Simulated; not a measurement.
## From contact to tunnelling in a linear Bi chain

Wanted: the passage from contact to tunnelling in a linear Bi chain.

Main program and level: unnamed code; DFT PBEsol, plane waves, PAW; relaxation of a chain's period, in the first sound run; inputs show where later runs differ.

## Step 1: The structure

The cell holds 1 atom: 1 Bi. Cell: a = 7.500 Å, b = 7.500 Å, c = 2.753 Å, α = 90.0°, β = 90.0°, γ = 90.0°. Vacuum lies along a and b. The structure's axis is c.

## Step 2: Relaxing the period

Band widths follow the bond lengths, so the chain is relaxed first. The atoms and the third cell vector are free; the box across stays fixed as vacuum. Moments are seeded so that a magnetic state can form if it lies lower. A Fermi-Dirac smearing is set since the result may be a metal. The pressure printed is a third of the stress's trace over the whole box, vacuum included; only the stress along the axis is relaxed.

input.yaml reads:

```yaml
crystal:
  lattice:
    - [7.5, 0.0, 0.0]
    - [0.0, 7.5, 0.0]
    - [0.0, 0.0, 2.7528]
  atoms:
    - { symbol: Bi, position: [0.5, 0.5, 0.0], spin: 0.5 }
magnetization:
  spin_polarized: true
kpoints:
  mp_grid: { grid: [1, 1, 30] }
scf:
  occupations: { method: fermi_dirac, width: 0.05 }
hamiltonian:
  xc: pbesol
relax:
  cell: { fix: [a, b, alpha, beta, gamma] }
  max_steps: 60
```

Command:

```
> dft run input.yaml --threads 4 --pin off --max-ram 8192MiB --backend cpu --events-out ev --progress --plain --runs-dir out
```

Numbers of over 12 decimals in the logs are rounded to 6 here.

The log of the run:

```text
Engine: dft, aarch64-unknown-linux-gnu
Pseudopotentials: kind: paw
Pseudopotential: Bi, paw, valence charge 15, recommended cutoff 420 eV (normal), Bi.paw
Functional definition: PBEsol
  exchange = pbesol_x
  correlation = pbesol_c
Crystal: 1 atoms, lattice volume = 154.845 Å³
Basis set: ecut = 420 eV, 3089 PW (Γ), exchange–correlation on 108×108×40 points (8 copies of the dense FFT grid, shifted against one another)
Bands: 12, of which v1, the nominal top of the filled ones, is band 8 counted from 1 (7 counted from 0)
Symmetry: 16 space group operations
Space group: P4/mmm (ITA 123), of the structure as read, at distance tolerance 5.4e-5 Å
Magnetic group: BNS 123.339 (UNI 999), of the structure as read, at distance tolerance 5.4e-5 Å
k-points: 16 of 30
Non-local potential: Bi, projectors of the file, l = 0: 2, l = 1: 2, l = 2: 2, l = 3: 2
PAW form: soft (Blöchl's): semilocal exchange-correlation on the pseudo side does not see the compensation charge
PAW frozen core: Bi, regenerated for the run's functional, and the local potential with it (the file was generated under x = pbe(κ = 0.804, μ = 0.219515), c = pbe(β = 0.066725))
PAW one-centre angular grid: Bi, 590 points (default); XC on 64 Gauss nodes
Initial density: superposition of atomic densities (neutral atoms: chi_scale 0, normalization atom)
Starting moments: Σ|m| = 0.5 μB on 1 of 1 site
Initial wavefunctions: pseudopotential atomic-orbital guess
Functional: x = pbesol(κ = 0.804, μ = 0.123457), c = pbesol(β = 0.046)
iter 1 solved again at ethr=6.26e-4 eV; its pass at ethr=3.10e-3 eV (dr2=9.39e-2 eV) is discarded
SCF iter   1: F=—  HF=-12240.643034 eV  |F-HF|=—  |Δ(HF+E_count)|=         —  Δρ=9.39e-3 (↑9.39e-3 ↓8.11e-3)  dr2=9.64e-2  dr2_m=9.77e-2  M=0.019 μB ∫|m|=0.021 μB  β_m=0.30  ethr=6.26e-4  ⟨swp⟩=1.2  Hψ=3259  notcnv=0
preconditioner: auto → none  [insulator: Δε(μ)=0.253 eV  Ē_g=7.279 eV  σ=0.050 eV  W_gap=0.85  n_scr=12 (ndim 8)  ℏωp=5.6 eV  f_vac=0.612  D(μ)=0.40/eV (n_scr^D=0)  ε∞_Penn≈1.6]
SCF iter   2: F=—  HF=-12240.629760 eV  |F-HF|=—  |Δ(HF+E_count)|=   1.33e-2  Δρ=6.50e-3 (↑6.50e-3 ↓5.67e-3)  dr2=3.42e-2  dr2_m=4.86e-2  M=0.012 μB ∫|m|=0.014 μB  β_m=0.30  ethr=6.26e-4  ⟨swp⟩=2.0  Hψ=480  notcnv=0
SCF iter   3: F=—  HF=-12240.623241 eV  |F-HF|=—  |Δ(HF+E_count)|=   6.52e-3  Δρ=4.16e-3 (↑4.16e-3 ↓4.11e-3)  dr2=5.16e-4  dr2_m=2.41e-2  M=0.008 μB ∫|m|=0.010 μB  β_m=0.30  ethr=2.28e-4  ⟨swp⟩=2.9  Hψ=651  notcnv=0
SCF iter   4: F=—  HF=-12240.626789 eV  |F-HF|=—  |Δ(HF+E_count)|=   3.55e-3  Δρ=2.92e-3 (↑2.90e-3 ↓2.92e-3)  dr2=1.01e-4  dr2_m=1.20e-2  M=0.006 μB ∫|m|=0.007 μB  β_m=0.30  ethr=3.44e-6  ⟨swp⟩=2.3  Hψ=628  notcnv=0
SCF iter   5: F=—  HF=-12240.628563 eV  |F-HF|=—  |Δ(HF+E_count)|=   1.77e-3  Δρ=2.06e-3 (↑2.03e-3 ↓2.06e-3)  dr2=4.37e-6  dr2_m=5.94e-3  M=0.004 μB ∫|m|=0.005 μB  β_m=0.30  ethr=6.75e-7  ⟨swp⟩=2.0  Hψ=565  notcnv=0
SCF iter   6: F=—  HF=-12240.629434 eV  |F-HF|=—  |Δ(HF+E_count)|=   8.71e-4  Δρ=1.44e-3 (↑1.44e-3 ↓1.44e-3)  dr2=3.38e-7  dr2_m=2.94e-3  M=0.003 μB ∫|m|=0.004 μB  β_m=0.30  ethr=2.91e-8  ⟨swp⟩=2.8  Hψ=677  notcnv=0
SCF iter   7: F=—  HF=-12240.629872 eV  |F-HF|=—  |Δ(HF+E_count)|=   4.38e-4  Δρ=1.02e-3 (↑1.02e-3 ↓1.01e-3)  dr2=4.07e-8  dr2_m=1.46e-3  M=0.002 μB ∫|m|=0.003 μB  β_m=0.30  ethr=2.25e-9  ⟨swp⟩=2.9  Hψ=683  notcnv=0
Mixer restart at iter 7: flushing history
spin-set hold released at iteration 7 (site moments contracting): the magnetisation degrees of freedom join the quasi-Newton model from the next iteration; the mixer history was flushed
SCF iter   8: F=—  HF=-12240.630092 eV  |F-HF|=—  |Δ(HF+E_count)|=   2.20e-4  Δρ=7.15e-4 (↑7.15e-4 ↓7.14e-4)  dr2=1.65e-8  dr2_m=7.24e-4  M=0.002 μB ∫|m|=0.002 μB  β_m=0.65  ethr=2.71e-10  ⟨swp⟩=3.6  Hψ=748  notcnv=0
SCF iter   9: F=—  HF=-12240.630315 eV  |F-HF|=—  |Δ(HF+E_count)|=   2.23e-4  Δρ=7.92e-6 (↑7.85e-6 ↓7.92e-6)  dr2=8.35e-10  dr2_m=8.82e-8  M=0.000 μB ∫|m|=0.000 μB  β_m=0.82  ethr=1.10e-10  ⟨swp⟩=4.7  Hψ=996  notcnv=0
SCF iter  10: F=—  HF=-12240.630317 eV  |F-HF|=—  |Δ(HF+E_count)|=   2.22e-6  Δρ=2.44e-6 (↑2.44e-6 ↓2.28e-6)  dr2=2.41e-10  dr2_m=7.87e-9  M=0.000 μB ∫|m|=0.000 μB  β_m=0.91  ethr=5.56e-12  ⟨swp⟩=4.6  Hψ=1114  notcnv=0
SCF iter  11: F=—  HF=-12240.630317 eV  |F-HF|=—  |Δ(HF+E_count)|=   1.54e-8  Δρ=3.08e-7 (↑2.54e-7 ↓3.08e-7)  dr2=5.47e-10  dr2_m=1.60e-11  M=0.000 μB ∫|m|=0.000 μB  β_m=0.77  ethr=1.61e-12  ⟨swp⟩=4.1  Hψ=1045  notcnv=0
SCF iter  12: F=-12240.630317 eV  HF=-12240.630317 eV  |F-HF|=1.82e-12  |Δ(HF+E_count)|=  2.33e-10  Δρ=6.14e-8 (↑6.14e-8 ↓5.87e-8)  dr2=3.78e-12  dr2_m=4.46e-12  M=0.000 μB ∫|m|=0.000 μB  ethr=1.61e-12  ⟨swp⟩=2.9  Hψ=820  notcnv=0
WARN: the starting moments were not kept: the SCF closed with an absolute magnetisation of 1.5e-6 μB, where they sum to 0.5 μB in size (1 site). That is at most 0.1 of that sum. Measured as dr2_m measures the in/out step, that magnetisation stands 2.4e-13 eV from none, at or under the dr2_threshold of 1.0e-7 eV: it is no larger than a step whose dr2_m would equal this threshold. The system may hold no moment; this SC [...]
SCF 1 converged in 12 iterations: F = -12240.630317 eV  dr2 = 3.78e-12
  greatest PAW one-centre occupation: 0.988 electrons in one spin orbital (limit 2), on the Bi atom at site 0 (counted from 0), in its partial waves of l = 2
relax step   1: F+E_penalty+E_count = -12240.63031746 eV  Δ(F+E_penalty+E_count) = +0.000e0 eV  max|allowed force component| = 0.000e0 eV/Å  Δτ_max = 0.0000 Å  P = +0.828 GPa  Ω = 154.845 Å³  fix = [a, b, alpha, beta, gamma]  reactions: a +0.255, b +0.255 GPa  (12 SCF iters, dr2 threshold 1.00e-7 eV, accepted)
Crystal: 1 atoms, lattice volume = 160.128 Å³
Basis set: ecut = 420 eV, 3145 PW (Γ), exchange–correlation on 108×108×40 points (8 copies of the dense FFT grid, shifted against one another)
Initial density: handed on by an earlier stage of this run
Starting moments: Σ|m| = 0.5 μB on 1 of 1 site; this step starts from the density that it was given
Initial wavefunctions: those handed on with the density
iter 1 solved again at ethr=2.20e-5 eV; its pass at ethr=3.10e-3 eV (dr2=3.30e-3 eV) is discarded
SCF iter   1: F=—  HF=-12240.650570 eV  |F-HF|=—  |Δ(HF+E_count)|=         —  Δρ=6.57e-4 (↑4.90e-4 ↓6.57e-4)  dr2=3.76e-3  dr2_m=8.71e-5  M=-0.001 μB ∫|m|=0.002 μB  β_m=0.30  ethr=2.20e-5  ⟨swp⟩=2.5  Hψ=3387  notcnv=0
preconditioner: auto → none  [insulator: Δε(μ)=0.340 eV  Ē_g=7.171 eV  σ=0.050 eV  W_gap=0.93  n_scr=12 (ndim 8)  ℏωp=5.6 eV  f_vac=0.632  D(μ)=0.36/eV (n_scr^D=0)  ε∞_Penn≈1.6]
[...]
SCF iter   2: F=—  HF=-12240.652079 eV  |F-HF|=—  |Δ(HF+E_count)|=   3.84e-5  Δρ=8.03e-5 (↑6.46e-5 ↓8.03e-5)  dr2=4.30e-5  dr2_m=2.47e-6  M=0.000 μB ∫|m|=0.000 μB  β_m=0.50  ethr=8.97e-7  ⟨swp⟩=1.2  Hψ=398  notcnv=0
SCF iter   3: F=—  HF=-12240.652068 eV  |F-HF|=—  |Δ(HF+E_count)|=   1.15e-5  Δρ=1.41e-5 (↑1.41e-5 ↓9.70e-6)  dr2=1.48e-7  dr2_m=1.60e-7  M=0.000 μB ∫|m|=0.000 μB  β_m=0.57  ethr=2.87e-7  ⟨swp⟩=2.0  Hψ=473  notcnv=0
iter 4 did not close the SCF: its close was put off for a magnetic moment that had not settled (scf_convergence_deferred on its scf_iter line)
SCF iter   4: F=-12240.652068 eV  HF=-12240.652068 eV  |F-HF|=1.62e-8  |Δ(HF+E_count)|=   2.49e-7  Δρ=5.12e-6 (↑5.12e-6 ↓2.56e-6)  dr2=2.01e-8  dr2_m=1.75e-8  M=0.000 μB ∫|m|=0.000 μB  β_m=0.68  ethr=6.67e-10  ⟨swp⟩=4.7  Hψ=1332  notcnv=0
iter 5 did not close the SCF: its close was put off for a magnetic moment that had not settled (scf_convergence_deferred on its scf_iter line)
SCF iter   5: F=-12240.652068 eV  HF=-12240.652068 eV  |F-HF|=5.28e-11  |Δ(HF+E_count)|=   2.06e-8  Δρ=3.84e-7 (↑3.15e-7 ↓3.84e-7)  dr2=1.52e-10  dr2_m=1.49e-10  M=0.000 μB ∫|m|=0.000 μB  β_m=0.77  ethr=1.34e-10  ⟨swp⟩=2.1  Hψ=1300  notcnv=0
SCF iter   6: F=-12240.652068 eV  HF=-12240.652068 eV  |F-HF|=7.28e-12  |Δ(HF+E_count)|=  8.37e-11  Δρ=1.00e-7 (↑1.00e-7 ↓6.60e-8)  dr2=5.21e-12  dr2_m=9.64e-12  M=-0.000 μB ∫|m|=0.000 μB  ethr=1.02e-12  ⟨swp⟩=1.0  Hψ=1132  notcnv=0
the starting moments were not kept: the SCF closed with an absolute magnetisation of 1.2e-6 μB, where they sum to 0.5 μB in size (1 site). That is at most 0.1 of that sum. Measured as dr2_m measures the in/out step, that magnetisation stands 1.9e-13 eV from none, at or under the dr2_threshold of 1.0e-7 eV: it is no larger than a step whose dr2_m would equal this threshold.
SCF 3 converged in 6 iterations: F = -12240.652068 eV  dr2 = 5.21e-12
relax step   3: F+E_penalty+E_count = -12240.65206786 eV  Δ(F+E_penalty+E_count) = -3.075e-3 eV  max|allowed force component| = 0.000e0 eV/Å  Δτ_max = 0.0000 Å  P = +0.133 GPa  Ω = 158.852 Å³  energy of the carried Pulay correction = -1.977e-4 eV  fix = [a, b, alpha, beta, gamma]  reactions: a +0.256, b +0.256 GPa  (6 SCF iters, dr2 threshold 1.00e-7 eV, accepted)
[...]
relax step   4: F+E_penalty+E_count = -12240.65216972 eV  Δ(F+E_penalty+E_count) = -1.019e-4 eV  max|allowed force component| = 0.000e0 eV/Å  Δτ_max = 0.0000 Å  P = +0.170 GPa  Ω = 158.605 Å³  energy of the carried Pulay correction = -1.857e-4 eV  fix = [a, b, alpha, beta, gamma]  reactions: a +0.256, b +0.256 GPa  (5 SCF iters, dr2 threshold 3.19e-8 eV, accepted)
Initial wavefunctions: pseudopotential atomic-orbital guess (no wavefunctions were taken with the density)
iter 1 solved again at ethr=1.57e-7 eV; its pass at ethr=3.10e-3 eV (dr2=2.35e-5 eV) is discarded
SCF iter   1: F=—  HF=-12240.651094 eV  |F-HF|=—  |Δ(HF+E_count)|=         —  Δρ=4.85e-5 (↑4.85e-5 ↓4.85e-5)  dr2=4.14e-7  dr2_m=6.22e-12  M=0.000 μB ∫|m|=0.000 μB  β_m=0.30  ethr=1.57e-7  ⟨swp⟩=3.8  Hψ=3894  notcnv=0
preconditioner: auto → none  [insulator: Δε(μ)=0.356 eV  Ē_g=7.251 eV  σ=0.050 eV  W_gap=0.94  n_scr=12 (ndim 8)  ℏωp=5.6 eV  f_vac=0.630  D(μ)=0.30/eV (n_scr^D=0)  ε∞_Penn≈1.6]
SCF iter   2: F=—  HF=-12240.651652 eV  |F-HF|=—  |Δ(HF+E_count)|=   5.58e-4  Δρ=3.39e-5 (↑3.39e-5 ↓3.39e-5)  dr2=1.90e-7  dr2_m=3.20e-12  M=-0.000 μB ∫|m|=0.000 μB  β_m=0.60  ethr=2.76e-9  ⟨swp⟩=2.7  Hψ=538  notcnv=0
SCF iter   3: F=—  HF=-12240.652305 eV  |F-HF|=—  |Δ(HF+E_count)|=   6.54e-4  Δρ=2.66e-6 (↑2.66e-6 ↓2.66e-6)  dr2=3.96e-9  dr2_m=7.96e-14  M=-0.000 μB ∫|m|=0.000 μB  β_m=0.59  ethr=1.27e-9  ⟨swp⟩=2.6  Hψ=544  notcnv=0
SCF iter   4: F=—  HF=-12240.652308 eV  |F-HF|=—  |Δ(HF+E_count)|=   2.78e-6  Δρ=3.92e-7 (↑3.92e-7 ↓3.91e-7)  dr2=2.69e-10  dr2_m=1.16e-14  M=-0.000 μB ∫|m|=0.000 μB  β_m=0.67  ethr=2.64e-11  ⟨swp⟩=3.0  Hψ=556  notcnv=0
SCF iter   5: F=—  HF=-12240.652326 eV  |F-HF|=—  |Δ(HF+E_count)|=   1.76e-5  Δρ=1.16e-7 (↑1.16e-7 ↓1.16e-7)  dr2=1.88e-10  dr2_m=1.20e-15  M=-0.000 μB ∫|m|=0.000 μB  β_m=0.70  ethr=1.79e-12  ⟨swp⟩=3.7  Hψ=756  notcnv=0
SCF iter   6: F=-12240.652326 eV  HF=-12240.652326 eV  |F-HF|=3.82e-11  |Δ(HF+E_count)|=   2.98e-9  Δρ=2.35e-8 (↑2.33e-8 ↓2.35e-8)  dr2=5.36e-12  dr2_m=7.29e-17  M=-0.000 μB ∫|m|=0.000 μB  ethr=1.00e-12  ⟨swp⟩=4.8  Hψ=1752  notcnv=0
the starting moments were not kept: the SCF closed with an absolute magnetisation of 4.7e-9 μB, where they sum to 0.5 μB in size (1 site). That is at most 0.1 of that sum. Measured as dr2_m measures the in/out step, that magnetisation stands 2.0e-18 eV from none, at or under the dr2_threshold of 1.0e-11 eV: it is no larger than a step whose dr2_m would equal this threshold.
SCF 5 converged in 6 iterations: F = -12240.652326 eV  dr2 = 5.36e-12
relax step   5: F+E_penalty+E_count = -12240.65232586 eV  Δ(F+E_penalty+E_count) = -1.561e-4 eV  max|allowed force component| = 0.000e0 eV/Å  Δτ_max = 0.0000 Å  P = +0.168 GPa  Ω = 158.605 Å³  fix = [a, b, alpha, beta, gamma]  reactions: a +0.256, b +0.256 GPa  stress off target by 6.30e-3 GPa on what of the cell is left free  SCF on the basis re-selected at this cell (its energy is not comparable with the rows above)  (6 SCF iters)
basis re-selected at this cell: Δ(F+E_penalty+E_count) = -1.561e-4 eV, ΔP = -0.001 GPa vs the last step (what re-selecting the basis moved, of the pressure what is left beyond the Pulay correction that the steps carried, after the strain that the cell walked since its last selection, with what the two solves' SCF thresholds leave and, on support functions, any second-order correction that the steps lacked; it is no measure of the basis error at this ecutwfc). This SCF's stress stands 6.30e-3 GPa from its target on what of the cell is left free (relax.cell.stress_tol is 5.00e-2 GPa) and its largest allowed force component is 0.00e0 eV/Å (relax.f_tol is 1.00e-2 eV/Å): [rest of the remark cut]
SCF converged after 6 iterations
Magnetization: -0.0000 μB (7.5000 up, 7.5000 down)
Absolute magnetization: 0.0000 μB (∫|ρ↑−ρ↓|, with the PAW one-centre terms)
Spin contamination: 0.0000 ħ² per cell (⟨S²⟩ above its minimum at these occupations)
Per-site moments (μB) at R_I (Å): [(-2.359637439560583e-10, 1.163106)]
Free energy (F): -12240.652326 eV
Harris-Foulkes:  -12240.652326 eV  (|F-HF|=3.82e-11)
Internal energy: -12240.648729 eV  (E = F + TS)
E sigma→0 (E₀):  -12240.650527 eV
Entropy (-TS):   -0.003597 eV (-3.597 meV/atom)
Fermi energy:    -1.426812 eV
--- Per-component energies (eV) ---
  E_band       = -272.155777
  E_kinetic    = 302.357981
  E_local      = -3155.664254  (includes V_loc(G=0)·N_el)
  E_nonlocal   = 561.235174
  E_hartree    = 1224.640464
  E_xc         = -148.682504
  E_vxc        = -142.023660  (∫ρ·V_xc dr)
  E_paw        = -10509.649848  (= ΣΔE_a)
  E_vpaw       = -287.341572  (= ΣTr[D̂ρ^β])
  E_aug_tail   = -0.000466  (compensation charges beyond the density's cutoff)
  E_ewald      = -514.975029
  E_core_change = 0.089752  (= ΣΔE_core)
  E_smearing   = -0.003597  (= −TS)
  E_closure    = 0.000000  (closes the sum)
  Σ components = -12240.652326   (vs F -12240.652326, Δ=0.00e0)
--- Forces (eV/Å), atoms counted from 1 ---
  atom   1  Bi     0.00000000     0.00000000     0.00000000
  max |Σ_I F_I| component: 2.02e-28 eV/Å
--- Stress (GPa, compression-positive) ---
        0.255668       0.000000       0.000000
        0.000000       0.255668       0.000000
        0.000000       0.000000      -0.006299
  P = ⅓ Tr σ = 0.1683 GPa (1.683 kbar)
--- Relaxed structure (4 steps of the walk, 4 accepted, 1 SCFs on fresh bases) ---
  F+E_penalty+E_count = -12240.65232586 eV   max|allowed force component| = 0.000e0 eV/Å   (the final SCF, on the basis selected at the relaxed cell)
  cell:  # Å, volume = 158.6054 Å³
    - [7.5, 0.0, 0.0]
    - [0.0, 7.5, 0.0]
    - [0.0, 0.0, 2.819652]
  atoms:
    - { symbol: Bi, position: [0.5, 0.5, 0.0] }
```

Run time: 5.2 s. Hardware: 4 threads of Arm Neoverse V2, shared host; peak memory 0.4 GiB; 18 s of CPU time.

The steps of the relaxation:

```csv
step,energy less that of the first step (eV),largest force component (eV/Å),pressure (GPa),volume (Å³)
1,0.0000,0.0000,0.83,154.84
2,-0.0187,0.0000,-0.04,160.13
3,-0.0218,0.0000,0.13,158.85
4,-0.0219,0.0000,0.17,158.61
5*,-0.0220,0.0000,0.17,158.61
```

Relaxation steps marked * repeat the geometry before them on a plane-wave basis chosen anew for their cell, so energy and pressure can jump there.

```csv
cell as run,before,after,change
c (Å),2.753,2.820,+2.4 %
```

Final coordinates:

```
Bi
1.0
     7.50000    0.00000    0.00000
     0.00000    7.50000    0.00000
     0.00000    0.00000    2.81965
Bi
1
Direct
  0.50000 0.50000 0.00000
```

This step gave:

- energy at zero smearing: -12240.6505 eV
- cell length along the wire: 2.820 Å

The cell's length comes to 2.820 Å with no moment.

[end of part 1 of 4]

[Logs are printed without paths, hosts, clocks, repeated set-up lines and the standing remarks that a program may print on its own settings, such as how far it seeks lower states.]

[Hosts, paths, dates, database ids (printed as entryN), source tags and the programs' standing remarks are cut or masked in the printed files.]
